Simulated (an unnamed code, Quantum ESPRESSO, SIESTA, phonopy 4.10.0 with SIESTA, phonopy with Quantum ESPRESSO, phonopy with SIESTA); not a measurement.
# TlOs (Pm-3m): converging finite-displacement phonons, part 3 of 3

Wanted: convergence of finite-displacement phonons of TlOs (Pm-3m).

Quantum ESPRESSO 7.5; DFT LDA, plane waves, GBRV ultrasoft pseudopotentials (first level; the others are named where they enter).

So far, highest optical zone-centre mode (no LO-TO term) (cm⁻¹): step 5 (force constants by phonopy, Quantum ESPRESSO LDA (own cell)) 154; step 7 (from forces to phonons, basis TZP) 162; step 10 (force constants by phonopy, basis SZ) 163; step 13 (force constants by phonopy, basis SZP) 165; step 16 (force constants by phonopy, basis DZ) 153.

The structure was built from a prototype and need not be the compound's stable phase.

### 18. Forces on displaced atoms, basis DZP

Strictly confined atomic orbitals (DZP) keep the basis small; forces then carry an error of the basis and a ripple from the real-space grid.

This step: DFT LDA, numerical atomic orbitals (DZP), PseudoDojo norm-conserving pseudopotentials converted to PSML (SIESTA 5.4.2).

Contents of forces.py:

```python
import os
import numpy as np
from ase.io import read, write
from ase.units import Rydberg
from ase.calculators.siesta import Siesta
from ase.calculators.siesta.parameters import Species
from glob import glob

def calculator(label):
    return Siesta(label='siesta', directory=label, command='mpirun -n 4 siesta < PREFIX.fdf > PREFIX.out', xc='PW92', basis_set='DZP',
                  energy_shift=0.005 * Rydberg, mesh_cutoff=800 * Rydberg, spin='non-polarized', pseudo_path=os.path.abspath('pseudo'), symlink_pseudos=True,
                  species=[Species(symbol=e, basis_set='DZP', pseudopotential=e + '.psml') for e in ['Os', 'Tl']],
                  fdf_arguments={'kgrid.MonkhorstPack': ['14 0 0 0.0', '0 14 0 0.0', '0 0 14 0.0'], 'SCF.DM.Tolerance': 1e-6, 'MaxSCFIterations': 200, 'SCF.MustConverge': True,
                                 'ElectronicTemperature': '0.1 eV', 'SCF.Mixer.Weight': 0.2, 'SCF.Mixer.History': 8, 'Diag.ParallelOverK': True,
                                 'Grid.CellSampling': ['0.5 0.5 0.0', '0.5 0.0 0.5', '0.0 0.5 0.5']})

forces = []
for name in sorted(glob('POSCAR-*')):
    atoms = read(name, format='vasp')
    atoms.calc = calculator(name.replace('POSCAR', 'disp'))
    forces.append(atoms.get_forces())
    print(name, 'energy', round(atoms.get_potential_energy(), 6), 'eV  largest force', round(float(abs(forces[-1]).max()), 5), 'eV/A', flush=True)
np.save('forces.npy', np.array(forces))
```

Contents of POSCAR:

```
Os Tl
 1.0000000000000000
     3.2431568999999989    0.0000000000000000    0.0000000000000000
     0.0000000000000000    3.2431568999999989    0.0000000000000000
     0.0000000000000000    0.0000000000000000    3.2431568999999989
 Os  Tl 
   1   1
Direct
  0.0000000000000000  0.0000000000000000  0.0000000000000000
  0.5000000000000000  0.5000000000000000  0.5000000000000000
```

Contents of displace.py:

```python
import phonopy
from phonopy.interface.calculator import read_crystal_structure, write_supercells_with_displacements

cell, info = read_crystal_structure('POSCAR', interface_mode='vasp')
ph = phonopy.Phonopy(cell, supercell_matrix=[1, 1, 1], primitive_matrix='P')
ph.generate_displacements(distance=0.02)
write_supercells_with_displacements('vasp', ph.supercell, ph.supercells_with_displacements)
ph.save('phonopy_disp.yaml')
print(len(ph.supercells_with_displacements), 'displaced supercells of', len(ph.supercell), 'atoms')
```

The run is started by

```bash
$ python displace.py
$ python forces.py
```

The program printed:

```text
POSCAR-001 energy -4403.519258 eV  largest force 0.19162 eV/A
POSCAR-002 energy -4403.519253 eV  largest force 0.19141 eV/A
```

The largest force component is 0.19 eV/Å.

### 19. From forces to phonons, basis DZP

Contents of phonons.py:

```python
import numpy as np
import phonopy

ph = phonopy.load('phonopy_disp.yaml', produce_fc=False, is_nac=False)
f = np.load('forces.npy')
ph.forces = f - f.mean(axis=1, keepdims=True)
ph.produce_force_constants()
ph.symmetrize_force_constants()
ph.run_qpoints([[0, 0, 0]])
print('THz', np.round(ph.qpoints.frequencies[0], 3))
ph.set_irreps([0, 0, 0], degeneracy_tolerance=0.05)
ph.show_irreps()
```

The run is started by

```bash
$ python phonons.py
```

The program printed:

```text
THz [-0.    -0.     0.     4.872  4.872  4.872]

-------------------------------
  Irreducible representations
-------------------------------
q-point: [0. 0. 0.]
Point group: m-3m
Point group at q-point: m-3m

Original rotation matrices:

     1         2         3         4         5         6
 --------  --------  --------  --------  --------  --------
  1  0  0  -1  0  0   0 -1  0   0  1  0  -1  0  0   1  0  0
  0  1  0   0 -1  0   1  0  0  -1  0  0   0 -1  0   0  1  0
  0  0  1   0  0 -1   0  0  1   0  0 -1   0  0  1   0  0 -1

     7         8         9        10        11        12
 --------  --------  --------  --------  --------  --------
[...]
13        14        15        16        17        18
 --------  --------  --------  --------  --------  --------
[...]
37        38        39        40        41        42
[...]
43        44        45        46        47        48
[...]
Transformation matrix:

 1.000  0.000  0.000
 0.000  1.000  0.000
 0.000  0.000  1.000

[...]
C4        S4       C4^2       sgh       C2        sgd
[...]
C4^2       sgh       C2        sgd       C3        S6
[...]
C2        sgd       C3        S6        C4        S4
[...]
C3        S6        C2        sgd       C3        S6
[...]
C4        S4        C3        S6        C4        S4
[...]
C3        S6        C2        sgd       C3        S6
 --------  --------  --------  --------  --------  --------
[...]
C2        sgd       C3        S6        C4        S4
 --------  --------  --------  --------  --------  --------
[...]
0  0 -1   0  0  1   0  0 -1   0  0  1   0  0 -1   0  0  1
  0 -1  0   0  1  0  -1  0  0   1  0  0   0  1  0   0 -1  0

Character table:

  1 (  -0.000): T1u
    ( 3,   0.0) ( 3, 180.0) ( 1,   0.0) ( 1, 180.0) ( 1, 180.0) ( 1,   0.0)
    ( 1,   0.0) ( 1, 180.0) ( 1, 180.0) ( 1,   0.0) ( 1, 180.0) ( 1,   0.0)
    ( 1, 180.0) ( 1,   0.0) ( 1, 180.0) ( 1,   0.0) ( 0,   0.0) ( 0,   0.0)
[...]
4 (   4.872): T1u
[...]
( 0,   0.0) ( 0,   0.0) ( 1, 180.0) ( 1,   0.0) ( 0,   0.0) ( 0,   0.0)
    ( 1, 180.0) ( 1,   0.0) ( 0,   0.0) ( 0,   0.0) ( 1,   0.0) ( 1, 180.0)
```

The highest optical mode goes from 154 cm⁻¹ in the first run to 163 cm⁻¹ in the same cell.

### 20. Side by side: Quantum ESPRESSO LDA GBRV ultrasoft 40 (own cell) and SIESTA LDA DZP

Worked out from the results:

| Quantity | Value |
| --- | --- |
| root-mean-square difference | 8.86 cm⁻¹ |
| largest difference | 8.86 cm⁻¹ |

Optical modes, paired by symmetry label. Frequencies side by side, by row:

```csv
q (reciprocal lattice),mode,Quantum ESPRESSO LDA GBRV ultrasoft 40 (own cell) (cm⁻¹),SIESTA LDA DZP (cm⁻¹)
0 0 0,4,153.7,162.5
0 0 0,5,153.7,162.5
0 0 0,6,153.7,162.5
```

The largest difference on the solved modes is 8.9 cm⁻¹, 5.8 % of the first level's highest frequency, on a mode that goes from 154 to 163 cm⁻¹.

### 21. The ladder

Results are set side by side.

Optical modes at the zone centre, no LO-TO term. Levels:

```csv
level,volume (Å³/atom),highest (cm⁻¹),median (cm⁻¹),lowest optical (cm⁻¹),imaginary modes
Quantum ESPRESSO LDA GBRV ultrasoft 40 (own cell),17.06,153.7,153.7,153.7,0
SIESTA LDA TZP,17.06,161.8,161.8,161.8,0
SIESTA LDA SZ,17.06,162.9,162.9,162.9,0
SIESTA LDA SZP,17.06,165.4,165.4,165.4,0
SIESTA LDA DZ,17.06,152.7,152.7,152.7,0
SIESTA LDA DZP,17.06,162.5,162.5,162.5,0
```

The highest mode spans 152.7 to 165.4 cm⁻¹ over the rows.

### 22. Results

| Quantity | Value |
| --- | --- |
| space group after relaxation | Pm-3m |
| highest and lowest optical mode, Quantum ESPRESSO LDA GBRV ultrasoft 40 (own cell) | 154 and 154 cm⁻¹ |
| highest and lowest optical mode, SIESTA LDA TZP | 162 and 162 cm⁻¹ |
| highest and lowest optical mode, SIESTA LDA SZ | 163 and 163 cm⁻¹ |
| highest and lowest optical mode, SIESTA LDA SZP | 165 and 165 cm⁻¹ |
| highest and lowest optical mode, SIESTA LDA DZ | 153 and 153 cm⁻¹ |
| highest and lowest optical mode, SIESTA LDA DZP | 162 and 162 cm⁻¹ |
| highest optical zone-centre mode (no LO-TO term) (first level) | 153.7 cm⁻¹ |

Beside SIESTA LDA TZP, SIESTA LDA SZ and SIESTA LDA DZP hold all modes within the tolerance of 2 cm⁻¹, while SIESTA LDA DZ moves one by 9.1 cm⁻¹. Against the plane-wave reference SIESTA LDA TZP misses by 5.3 % of its highest frequency (root mean square), an offset that the series doesn't resolve (program, basis, potentials); SIESTA LDA DZ comes nearer, at 0.64 %. With Quantum ESPRESSO LDA the optical modes of TlOs at the zone centre lie at 154 cm⁻¹, so it is stable at Γ. No row of the table has an imaginary mode at the zone centre; other wavevectors were not solved. All members share one cell. These are harmonic frequencies at zero temperature: anharmonic shifts and linewidths and thermal expansion are left out. Spin-orbit coupling is left out, which can matter for the heavy elements here. In a metal the frequencies hang on the k mesh and the smearing, most of all near Kohn anomalies. The runs are without spin polarisation, although the cell has an odd electron count or an open d or f shell, so a magnetic state was not tested. The unnamed code's run uses PAW files made for PBE under another functional. The structure is a hypothetical one, built on a prototype. The electrons are smeared by 0.1 eV in the forces, which acts like an electron temperature; in a metal or semimetal, modes can move by several per cent with it and with the k mesh.

[Host names and launcher messages were left out of these logs when they were recorded.]

[Logs are printed without paths, hosts, clocks, repeated set-up lines and the standing remarks that a program may print on its own settings, such as how far it seeks lower states.]

[Hosts, paths, dates, database ids (printed as entryN), source tags and the programs' standing remarks are cut or masked in the printed files.]
